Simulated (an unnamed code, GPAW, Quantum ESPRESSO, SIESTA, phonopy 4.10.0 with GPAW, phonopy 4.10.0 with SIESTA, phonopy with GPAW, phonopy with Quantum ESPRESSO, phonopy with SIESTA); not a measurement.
# Cs3SeI (Pm-3m): zone-centre modes from displaced atoms, part 2 of 2

Is this structure of Cs3SeI (Pm-3m) stable at the zone centre, and do the programs agree?

Quantum ESPRESSO 7.5; DFT PBE, scalar-relativistic, plane waves, JTH PAW pseudopotentials (first level; the others are named where they enter).

So far, highest optical zone-centre mode (no LO-TO term) (cm⁻¹): step 5 (force constants by phonopy, Quantum ESPRESSO PBE (own cell)) 101.

The structure was built from a prototype and need not be the compound's stable phase.

**7. Forces on displaced atoms, GPAW PBE (own cell)**

Level of this step: DFT PBE, scalar-relativistic, plane waves, GPAW PAW setups (GPAW).

forces.py

```python
import os
import numpy as np
from ase.io import read, write
from gpaw import GPAW, PW, FermiDirac
from glob import glob
from ase.parallel import parprint, world

def calculator(label):
    return GPAW(mode=PW(600), xc='PBE', kpts={'size': (4, 4, 4), 'gamma': True}, occupations=FermiDirac(0.01),
                convergence={'forces': 1e-4, 'density': 1e-7}, maxiter=200, txt=label + '.txt')

forces = []
for name in sorted(glob('POSCAR-*')):
    atoms = read(name, format='vasp')
    atoms.calc = calculator(name.replace('POSCAR', 'disp'))
    forces.append(atoms.get_forces())
    parprint(name, 'energy', round(atoms.get_potential_energy(), 6), 'eV  largest force', round(float(abs(forces[-1]).max()), 5), 'eV/A', flush=True)
if world.rank == 0:
    np.save('forces.npy', np.array(forces))
```

POSCAR

```
I  Se Cs
 1.0000000000000000
     6.9093073000000000    0.0000000000000000    0.0000000000000000
     0.0000000000000000    6.9093073000000000    0.0000000000000000
     0.0000000000000000    0.0000000000000000    6.9093073000000000
 I   Se  Cs 
   1   1   3
Direct
  0.0000000000000000  0.0000000000000000  0.0000000000000000
  0.5000000000000000  0.5000000000000000  0.5000000000000000
  0.5000000000000000  0.5000000000000000  0.0000000000000000
  0.5000000000000000  0.0000000000000000  0.5000000000000000
  0.0000000000000000  0.5000000000000000  0.5000000000000000
```

displace.py

```python
import phonopy
from phonopy.interface.calculator import read_crystal_structure, write_supercells_with_displacements

cell, info = read_crystal_structure('POSCAR', interface_mode='vasp')
ph = phonopy.Phonopy(cell, supercell_matrix=[1, 1, 1], primitive_matrix='P')
ph.generate_displacements(distance=0.01)
write_supercells_with_displacements('vasp', ph.supercell, ph.supercells_with_displacements)
ph.save('phonopy_disp.yaml')
print(len(ph.supercells_with_displacements), 'displaced supercells of', len(ph.supercell), 'atoms')
```

The run is started by

```console
$ python displace.py
$ mpirun -n 2 gpaw python forces.py
```

What it wrote:

```text
POSCAR-001 energy -13.263713 eV  largest force 0.0021 eV/A
POSCAR-002 energy -13.263614 eV  largest force 0.01875 eV/A
POSCAR-003 energy -13.263645 eV  largest force 0.01839 eV/A
```

Numbers from this step:

| Property | Result |
| --- | --- |
| net force left over, by displaced cell | 0, 1.00e-5, 0 eV/Å |

The largest force components lie between 0.0021 and 0.019 eV/Å; forces this small want a tight SCF.

**8. Force constants by phonopy, GPAW PBE (own cell)**

phonons.py

```python
import numpy as np
import phonopy

ph = phonopy.load('phonopy_disp.yaml', produce_fc=False, is_nac=False)
f = np.load('forces.npy')
ph.forces = f - f.mean(axis=1, keepdims=True)
ph.produce_force_constants()
ph.symmetrize_force_constants()
ph.run_qpoints([[0, 0, 0]])
print('THz', np.round(ph.qpoints.frequencies[0], 3))
ph.set_irreps([0, 0, 0], degeneracy_tolerance=0.05)
ph.show_irreps()
```

The run is started by

```console
$ python phonons.py
```

What it wrote:

```text
THz [-0.841 -0.841 -0.841 -0.541 -0.541 -0.541 -0.     0.     0.     1.121
  1.121  1.121  3.136  3.136  3.136]

-------------------------------
  Irreducible representations
-------------------------------
q-point: [0. 0. 0.]
Point group: m-3m
Point group at q-point: m-3m

Original rotation matrices:

     1         2         3         4         5         6
 --------  --------  --------  --------  --------  --------
  1  0  0  -1  0  0   0 -1  0   0  1  0  -1  0  0   1  0  0
  0  1  0   0 -1  0   1  0  0  -1  0  0   0 -1  0   0  1  0
  0  0  1   0  0 -1   0  0  1   0  0 -1   0  0  1   0  0 -1

     7         8         9        10        11        12
 --------  --------  --------  --------  --------  --------
  0  1  0   0 -1  0   1  0  0  -1  0  0   0 -1  0   0  1  0
 -1  0  0   1  0  0   0 -1  0   0  1  0  -1  0  0   1  0  0
  0  0  1   0  0 -1   0  0 -1   0  0  1   0  0 -1   0  0  1

    13        14        15        16        17        18
 --------  --------  --------  --------  --------  --------
 -1  0  0   1  0  0   0  1  0   0 -1  0   0  0  1   0  0 -1
  0  1  0   0 -1  0   1  0  0  -1  0  0   1  0  0  -1  0  0
  0  0 -1   0  0  1   0  0 -1   0  0  1   0  1  0   0 -1  0

    19        20        21        22        23        24
 --------  --------  --------  --------  --------  --------
  0  0  1   0  0 -1   0  0  1   0  0 -1   0  0  1   0  0 -1
  0 -1  0   0  1  0  -1  0  0   1  0  0   0  1  0   0 -1  0
  1  0  0  -1  0  0   0 -1  0   0  1  0  -1  0  0   1  0  0

    25        26        27        28        29        30
 --------  --------  --------  --------  --------  --------
  0  0 -1   0  0  1   0  0 -1   0  0  1   0  0 -1   0  0  1
  1  0  0  -1  0  0   0 -1  0   0  1  0  -1  0  0   1  0  0
  0 -1  0   0  1  0  -1  0  0   1  0  0   0  1  0   0 -1  0

    31        32        33        34        35        36
 --------  --------  --------  --------  --------  --------
  0  0 -1   0  0  1   0  1  0   0 -1  0   1  0  0  -1  0  0
[...]
37        38        39        40        41        42
 --------  --------  --------  --------  --------  --------
[...]
43        44        45        46        47        48
 --------  --------  --------  --------  --------  --------
[...]
Transformation matrix:

 1.000  0.000  0.000
 0.000  1.000  0.000
 0.000  0.000  1.000

Rotation matrices after transformation matrix:

     E         i        C4        S4       C4^2       sgh
 --------  --------  --------  --------  --------  --------
[...]
C4        S4       C4^2       sgh       C2        sgd
 --------  --------  --------  --------  --------  --------
[...]
C4^2       sgh       C2        sgd       C3        S6
 --------  --------  --------  --------  --------  --------
[...]
C2        sgd       C3        S6        C4        S4
 --------  --------  --------  --------  --------  --------
[...]
C3        S6        C2        sgd       C3        S6
 --------  --------  --------  --------  --------  --------
[...]
C4        S4        C3        S6        C4        S4
 --------  --------  --------  --------  --------  --------
[...]
0  1  0   0 -1  0   0  0  1   0  0 -1   0  0  1   0  0 -1
  1  0  0  -1  0  0   1  0  0  -1  0  0   0 -1  0   0  1  0

    C3        S6        C2        sgd       C3        S6
 --------  --------  --------  --------  --------  --------
  0 -1  0   0  1  0  -1  0  0   1  0  0   0 -1  0   0  1  0
  0  0  1   0  0 -1   0  0  1   0  0 -1   0  0 -1   0  0  1
 -1  0  0   1  0  0   0  1  0   0 -1  0   1  0  0  -1  0  0

    C2        sgd       C3        S6        C4        S4
 --------  --------  --------  --------  --------  --------
 -1  0  0   1  0  0   0  1  0   0 -1  0   1  0  0  -1  0  0
  0  0 -1   0  0  1   0  0 -1   0  0  1   0  0 -1   0  0  1
  0 -1  0   0  1  0  -1  0  0   1  0  0   0  1  0   0 -1  0

Character table:

  1 (  -0.841): T1u
    ( 3,   0.0) ( 3, 180.0) ( 1,   0.0) ( 1, 180.0) ( 1, 180.0) ( 1,   0.0)
    ( 1,   0.0) ( 1, 180.0) ( 1, 180.0) ( 1,   0.0) ( 1, 180.0) ( 1,   0.0)
    ( 1, 180.0) ( 1,   0.0) ( 1, 180.0) ( 1,   0.0) ( 0,   0.0) ( 0,   0.0)
    ( 1, 180.0) ( 1,   0.0) ( 0,   0.0) ( 0,   0.0) ( 1,   0.0) ( 1, 180.0)
    ( 0,   0.0) ( 0,   0.0) ( 1, 180.0) ( 1,   0.0) ( 0,   0.0) ( 0,   0.0)
    ( 1,   0.0) ( 1, 180.0) ( 0,   0.0) ( 0,   0.0) ( 1,   0.0) ( 1, 180.0)
    ( 0,   0.0) ( 0,   0.0) ( 1, 180.0) ( 1,   0.0) ( 0,   0.0) ( 0,   0.0)
    ( 1, 180.0) ( 1,   0.0) ( 0,   0.0) ( 0,   0.0) ( 1,   0.0) ( 1, 180.0)

  4 (  -0.541): T2u
    ( 3,   0.0) ( 3, 180.0) ( 1, 180.0) ( 1,   0.0) ( 1, 180.0) ( 1,   0.0)
    ( 1, 180.0) ( 1,   0.0) ( 1, 180.0) ( 1,   0.0) ( 1,   0.0) ( 1, 180.0)
    ( 1, 180.0) ( 1,   0.0) ( 1,   0.0) ( 1, 180.0) ( 0,   0.0) ( 0,   0.0)
    ( 1,   0.0) ( 1, 180.0) ( 0,   0.0) ( 0,   0.0) ( 1, 180.0) ( 1,   0.0)
    ( 0,   0.0) ( 0,   0.0) ( 1,   0.0) ( 1, 180.0) ( 0,   0.0) ( 0,   0.0)
    ( 1, 180.0) ( 1,   0.0) ( 0,   0.0) ( 0,   0.0) ( 1, 180.0) ( 1,   0.0)
    ( 0,   0.0) ( 0,   0.0) ( 1,   0.0) ( 1, 180.0) ( 0,   0.0) ( 0,   0.0)
    ( 1,   0.0) ( 1, 180.0) ( 0,   0.0) ( 0,   0.0) ( 1, 180.0) ( 1,   0.0)

  7 (  -0.000): T1u
[...]
10 (   1.121): T1u
[...]
13 (   3.136): T1u
    ( 3,   0.0) ( 3, 180.0) ( 1,   0.0) ( 1, 180.0) ( 1, 180.0) ( 1,   0.0)
    ( 1,   0.0) ( 1, 180.0) ( 1, 180.0) ( 1,   0.0) ( 1, 180.0) ( 1,   0.0)
    ( 1, 180.0) ( 1,   0.0) ( 1, 180.0) ( 1,   0.0) ( 0,   0.0) ( 0,   0.0)
    ( 1, 180.0) ( 1,   0.0) ( 0,   0.0) ( 0,   0.0) ( 1,   0.0) ( 1, 180.0)
    ( 0,   0.0) ( 0,   0.0) ( 1, 180.0) ( 1,   0.0) ( 0,   0.0) ( 0,   0.0)
    ( 1,   0.0) ( 1, 180.0) ( 0,   0.0) ( 0,   0.0) ( 1,   0.0) ( 1, 180.0)
    ( 0,   0.0) ( 0,   0.0) ( 1, 180.0) ( 1,   0.0) ( 0,   0.0) ( 0,   0.0)
    ( 1, 180.0) ( 1,   0.0) ( 0,   0.0) ( 0,   0.0) ( 1,   0.0) ( 1, 180.0)
```

Worked out from the results:

* highest optical zone-centre mode (no LO-TO term): 104.6 cm⁻¹
* lowest optical zone-centre mode: -28.06 cm⁻¹

No LO-TO term; unit eigenvectors of the mass-weighted matrix. Modes at Γ, with each element's share of the kinetic energy (negative means imaginary):

| mode | frequency (cm⁻¹) | symmetry | I % | Se % | Cs % |
| --- | --- | --- | --- | --- | --- |
| 1 | -28.1 | T1u | 61 | 1 | 38 |
| 2 | -28.1 | T1u | 61 | 1 | 38 |
| 3 | -28.1 | T1u | 61 | 1 | 38 |
| 4 | -18.1 | T2u | 0 | 0 | 100 |
| 5 | -18.1 | T2u | 0 | 0 | 100 |
| 6 | -18.1 | T2u | 0 | 0 | 100 |
| 7 | 0.0 | T1u | 21 | 13 | 66 |
| 8 | 0.0 | T1u | 21 | 13 | 66 |
| 9 | 0.0 | T1u | 21 | 13 | 66 |
| 10 | 37.4 | T1u | 18 | 31 | 51 |
| 11 | 37.4 | T1u | 18 | 31 | 51 |
| 12 | 37.4 | T1u | 18 | 31 | 51 |
| 13 | 104.6 | T1u | 0 | 55 | 45 |
| 14 | 104.6 | T1u | 0 | 55 | 45 |
| 15 | 104.6 | T1u | 0 | 55 | 45 |

Displacements in mode 2 (-28.1 cm⁻¹), the largest set to 1:
```
I1   0.20  0.23  1.00
Se2  0.03  0.04  0.16
Cs3 -0.11 -0.12  0.04
Cs4 -0.11  0.01 -0.55
Cs5  0.01 -0.12 -0.55
```

Displacements in mode 11 (37.4 cm⁻¹), the largest set to 1:
```
I1  -0.61 -0.02  0.01
Se2  1.00  0.03 -0.02
Cs3 -0.41 -0.01 -0.01
Cs4 -0.41  0.03  0.01
Cs5  0.80 -0.01  0.01
```

The highest optical mode goes from 101 cm⁻¹ in the first level to 105 cm⁻¹, in a cell 2.0 % smaller, which alone would push it that way.

**9. The two compared: Quantum ESPRESSO PBE JTH PAW 40 (own cell) and GPAW PBE 600 (own cell)**

Both runs label their modes, so like is set beside like.

Numbers from this step:

| Item | Value |
| --- | --- |
| root-mean-square difference | 11.97 cm⁻¹ |
| largest difference | 22.24 cm⁻¹ |

Optical modes, paired by symmetry label. Frequencies side by side, by row:

| q (reciprocal lattice) | mode | Quantum ESPRESSO PBE JTH PAW 40 (own cell) (cm⁻¹) | GPAW PBE 600 (own cell) (cm⁻¹) |
| --- | --- | --- | --- |
| 0 0 0 | 1 | -40.29 | -18.05 |
| 0 0 0 | 2 | -40.29 | -18.05 |
| 0 0 0 | 3 | -40.29 | -18.05 |
| 0 0 0 | 4 | -32.84 | -28.06 |
| 0 0 0 | 5 | -32.84 | -28.06 |
| 0 0 0 | 6 | -32.84 | -28.06 |
| 0 0 0 | 10 | 30.7 | 37.39 |
| 0 0 0 | 11 | 30.7 | 37.39 |
| 0 0 0 | 12 | 30.7 | 37.39 |
| 0 0 0 | 13 | 101.3 | 104.6 |
| 0 0 0 | 14 | 101.3 | 104.6 |
| 0 0 0 | 15 | 101.3 | 104.6 |

The largest difference on the solved modes is 22.2 cm⁻¹, 22 % of the first level's highest frequency, on a mode that goes from 40i to 18i cm⁻¹.

**10. Forces on displaced atoms, SIESTA PBE TZP**

Strictly confined atomic orbitals (TZP) keep the basis small; forces then carry an error of the basis and a ripple from the real-space grid.

This step: DFT PBE, numerical atomic orbitals (TZP), PseudoDojo norm-conserving pseudopotentials converted to PSML (SIESTA 5.4.2).

forces.py

```python
import os
import numpy as np
from ase.io import read, write
from ase.units import Rydberg
from ase.calculators.siesta import Siesta
from ase.calculators.siesta.parameters import Species
from glob import glob

def calculator(label):
    return Siesta(label='siesta', directory=label, command='mpirun -n 2 siesta < PREFIX.fdf > PREFIX.out', xc='PBE', basis_set='TZP',
                  energy_shift=0.02 * Rydberg, mesh_cutoff=800 * Rydberg, spin='non-polarized', pseudo_path=os.path.abspath('pseudo'), symlink_pseudos=True,
                  species=[Species(symbol=e, basis_set='TZP', pseudopotential=e + '.psml') for e in ['I', 'Se', 'Cs']],
                  fdf_arguments={'kgrid.MonkhorstPack': ['4 0 0 0.0', '0 4 0 0.0', '0 0 4 0.0'], 'SCF.DM.Tolerance': 1e-6, 'MaxSCFIterations': 200, 'SCF.MustConverge': True,
                                 'ElectronicTemperature': '0.01 eV', 'SCF.Mixer.Weight': 0.2, 'SCF.Mixer.History': 8, 'Diag.ParallelOverK': True,
                                 'Grid.CellSampling': ['0.5 0.5 0.0', '0.5 0.0 0.5', '0.0 0.5 0.5']})

forces = []
for name in sorted(glob('POSCAR-*')):
    atoms = read(name, format='vasp')
    atoms.calc = calculator(name.replace('POSCAR', 'disp'))
    forces.append(atoms.get_forces())
    print(name, 'energy', round(atoms.get_potential_energy(), 6), 'eV  largest force', round(float(abs(forces[-1]).max()), 5), 'eV/A', flush=True)
np.save('forces.npy', np.array(forces))
```

POSCAR

```
I  Se Cs
 1.0000000000000000
     6.9550081999999973    0.0000000000000000    0.0000000000000000
     0.0000000000000000    6.9550081999999973    0.0000000000000000
     0.0000000000000000    0.0000000000000000    6.9550081999999973
 I   Se  Cs 
   1   1   3
Direct
  0.0000000000000000  0.0000000000000000  0.0000000000000000
  0.5000000000000000  0.5000000000000000  0.5000000000000000
  0.5000000000000000  0.5000000000000000  0.0000000000000000
  0.5000000000000000  0.0000000000000000  0.5000000000000000
  0.0000000000000000  0.5000000000000000  0.5000000000000000
```

displace.py is that of step 7.

The run is started by

```console
$ python displace.py
$ python forces.py
```

What it wrote:

```text
POSCAR-001 energy -5555.511132 eV  largest force 0.00247 eV/A
POSCAR-002 energy -5555.510986 eV  largest force 0.03063 eV/A
POSCAR-003 energy -5555.511043 eV  largest force 0.02804 eV/A
```

Worked out from the results:

```yaml
net_force_left_over_by_displaced_cell: 1.00e-5, 2.00e-4, 1.00e-5 eV/Å
```

The largest force components lie between 0.0025 and 0.031 eV/Å; forces this small want a tight SCF.

**11. From forces to phonons, SIESTA PBE TZP**

phonons.py is that of step 8.

The run is started by

```console
$ python phonons.py
```

What it wrote:

```text
THz [-0.904 -0.904 -0.904 -0.328 -0.328 -0.328 -0.    -0.     0.     1.252
  1.252  1.252  3.975  3.975  3.975]

-------------------------------
  Irreducible representations
-------------------------------
q-point: [0. 0. 0.]
Point group: m-3m
Point group at q-point: m-3m

Original rotation matrices:

     1         2         3         4         5         6
 --------  --------  --------  --------  --------  --------
  1  0  0  -1  0  0   0 -1  0   0  1  0  -1  0  0   1  0  0
  0  1  0   0 -1  0   1  0  0  -1  0  0   0 -1  0   0  1  0
  0  0  1   0  0 -1   0  0  1   0  0 -1   0  0  1   0  0 -1

     7         8         9        10        11        12
 --------  --------  --------  --------  --------  --------
[...]
13        14        15        16        17        18
 --------  --------  --------  --------  --------  --------
[...]
37        38        39        40        41        42
[...]
43        44        45        46        47        48
[...]
Transformation matrix:

 1.000  0.000  0.000
 0.000  1.000  0.000
[...]
C2        sgd       C3        S6        C4        S4
[...]
C3        S6        C2        sgd       C3        S6
[...]
C4        S4        C3        S6        C4        S4
[...]
C3        S6        C2        sgd       C3        S6
 --------  --------  --------  --------  --------  --------
[...]
C2        sgd       C3        S6        C4        S4
 --------  --------  --------  --------  --------  --------
[...]
0  0 -1   0  0  1   0  0 -1   0  0  1   0  0 -1   0  0  1
  0 -1  0   0  1  0  -1  0  0   1  0  0   0  1  0   0 -1  0

Character table:

  1 (  -0.904): T2u
    ( 3,   0.0) ( 3, 180.0) ( 1, 180.0) ( 1,   0.0) ( 1, 180.0) ( 1,   0.0)
    ( 1, 180.0) ( 1,   0.0) ( 1, 180.0) ( 1,   0.0) ( 1,   0.0) ( 1, 180.0)
    ( 1, 180.0) ( 1,   0.0) ( 1,   0.0) ( 1, 180.0) ( 0,   0.0) ( 0,   0.0)
[...]
4 (  -0.328): T1u
[...]
7 (  -0.000): T1u
[...]
10 (   1.252): T1u
[...]
13 (   3.975): T1u
[...]
( 0,   0.0) ( 0,   0.0) ( 1, 180.0) ( 1,   0.0) ( 0,   0.0) ( 0,   0.0)
    ( 1, 180.0) ( 1,   0.0) ( 0,   0.0) ( 0,   0.0) ( 1,   0.0) ( 1, 180.0)
```

Worked out from the results:

| Quantity | Value |
| --- | --- |
| highest optical zone-centre mode (no LO-TO term) | 132.6 cm⁻¹ |
| lowest optical zone-centre mode | -30.14 cm⁻¹ |

No LO-TO term; unit eigenvectors of the mass-weighted matrix. The modes at Γ (shares of kinetic energy by element, %) (negative means imaginary):

| mode | frequency (cm⁻¹) | symmetry | I % | Se % | Cs % |
| --- | --- | --- | --- | --- | --- |
| 1 | -30.1 | T2u | 0 | 0 | 100 |
| 2 | -30.1 | T2u | 0 | 0 | 100 |
| 3 | -30.1 | T2u | 0 | 0 | 100 |
| 4 | -10.9 | T1u | 62 | 0 | 38 |
| 5 | -10.9 | T1u | 62 | 0 | 38 |
| 6 | -10.9 | T1u | 62 | 0 | 38 |
| 7 | 0.0 | T1u | 21 | 13 | 66 |
| 8 | 0.0 | T1u | 21 | 13 | 66 |
| 9 | 0.0 | T1u | 21 | 13 | 66 |
| 10 | 41.8 | T1u | 17 | 29 | 54 |
| 11 | 41.8 | T1u | 17 | 29 | 54 |
| 12 | 41.8 | T1u | 17 | 29 | 54 |
| 13 | 132.6 | T1u | 0 | 57 | 43 |
| 14 | 132.6 | T1u | 0 | 57 | 43 |
| 15 | 132.6 | T1u | 0 | 57 | 43 |

Displacements in mode 2 (-30.1 cm⁻¹), the largest set to 1:
```
I1   0.00  0.00  0.00
Se2  0.00  0.00  0.00
Cs3  0.01 -0.04  0.00
Cs4 -0.01  0.00 -1.00
Cs5  0.00  0.04  1.00
```

Displacements in mode 11 (41.8 cm⁻¹), the largest set to 1:
```
I1   0.12 -0.05 -0.60
Se2 -0.19  0.08  1.00
Cs3  0.08 -0.03  0.84
Cs4  0.08  0.06 -0.43
Cs5 -0.16 -0.03 -0.43
```

The highest optical mode goes from 101 cm⁻¹ in the first level to 133 cm⁻¹ in the same cell.

**12. The two compared: Quantum ESPRESSO PBE JTH PAW 40 (own cell) and SIESTA PBE TZP**

Worked out from the results:

| Quantity | Value |
| --- | --- |
| root-mean-square difference | 20.52 cm⁻¹ |
| largest difference | 31.3 cm⁻¹ |

Optical modes, paired by symmetry label. Frequencies side by side, by row:

| q (reciprocal lattice) | mode | Quantum ESPRESSO PBE JTH PAW 40 (own cell) (cm⁻¹) | SIESTA PBE TZP (cm⁻¹) |
| --- | --- | --- | --- |
| 0 0 0 | 1 | -40.29 | -30.14 |
| 0 0 0 | 2 | -40.29 | -30.14 |
| 0 0 0 | 3 | -40.29 | -30.14 |
| 0 0 0 | 4 | -32.84 | -10.95 |
| 0 0 0 | 5 | -32.84 | -10.95 |
| 0 0 0 | 6 | -32.84 | -10.95 |
| 0 0 0 | 10 | 30.7 | 41.76 |
| 0 0 0 | 11 | 30.7 | 41.76 |
| 0 0 0 | 12 | 30.7 | 41.76 |
| 0 0 0 | 13 | 101.3 | 132.6 |
| 0 0 0 | 14 | 101.3 | 132.6 |
| 0 0 0 | 15 | 101.3 | 132.6 |

The largest difference on the solved modes is 31.3 cm⁻¹, 31 % of the first level's highest frequency, on a mode that goes from 101 to 133 cm⁻¹.

**13. The ladder**

Results are set side by side.

Optical modes at the zone centre, no LO-TO term. Levels:

| level | volume (Å³/atom) | highest (cm⁻¹) | median (cm⁻¹) | lowest optical (cm⁻¹) | imaginary modes |
| --- | --- | --- | --- | --- | --- |
| Quantum ESPRESSO PBE JTH PAW 40 (own cell) | 67.29 | 101.3 | -1.1 | -40.3 | 6 |
| GPAW PBE 600 (own cell) | 65.97 | 104.6 | 9.7 | -28.1 | 6 |
| SIESTA PBE TZP | 67.29 | 132.6 | 15.4 | -30.1 | 6 |

The highest mode spans 101.3 to 132.6 cm⁻¹ over the rows.

**14. Outcome**

- space group after relaxation: Pm-3m
- highest and lowest optical mode, Quantum ESPRESSO PBE JTH PAW 40 (own cell): 101 and -40 cm⁻¹
- highest and lowest optical mode, GPAW PBE 600 (own cell): 105 and -28 cm⁻¹
- highest and lowest optical mode, SIESTA PBE TZP: 133 and -30 cm⁻¹
- highest optical zone-centre mode (no LO-TO term) (first level): 101.3 cm⁻¹

With Quantum ESPRESSO PBE the optical modes of Cs3SeI at the zone centre run from 40i to 101 cm⁻¹, so the structure is a saddle point at this level. Without the LO-TO term the highest polar mode is the transverse one. In the first level's cell, SIESTA PBE TZP misses Quantum ESPRESSO PBE JTH PAW 40 by 20 % of its highest frequency (root mean square). Each in its own relaxed cell, GPAW PBE 600 misses Quantum ESPRESSO PBE JTH PAW 40 by 12 % of its highest frequency (root mean square). GPAW PBE 600 (own cell) and SIESTA PBE TZP stand 17 % apart by the same measure. Imaginary modes count as negative numbers here; near zero a small change of the force constants moves a frequency far, so these shares overstate differences in soft modes and another measure could rank the levels otherwise. Every level has imaginary modes at the zone centre, so this structure is a saddle point. No LO-TO term was added to the displaced-cell results, so polar modes near Γ lack their splitting. These are harmonic frequencies at zero temperature: anharmonic shifts and linewidths and thermal expansion are left out. Spin-orbit coupling is left out, which can matter for the heavy elements here. The structure is a hypothetical one, built on a prototype.

[Host names and launcher messages were left out of these logs when they were recorded.]

[Logs are printed without paths, hosts, clocks, repeated set-up lines and the standing remarks that a program may print on its own settings, such as how far it seeks lower states.]

[Hosts, paths, dates, database ids (printed as entryN), source tags and the programs' standing remarks are cut or masked in the printed files.]
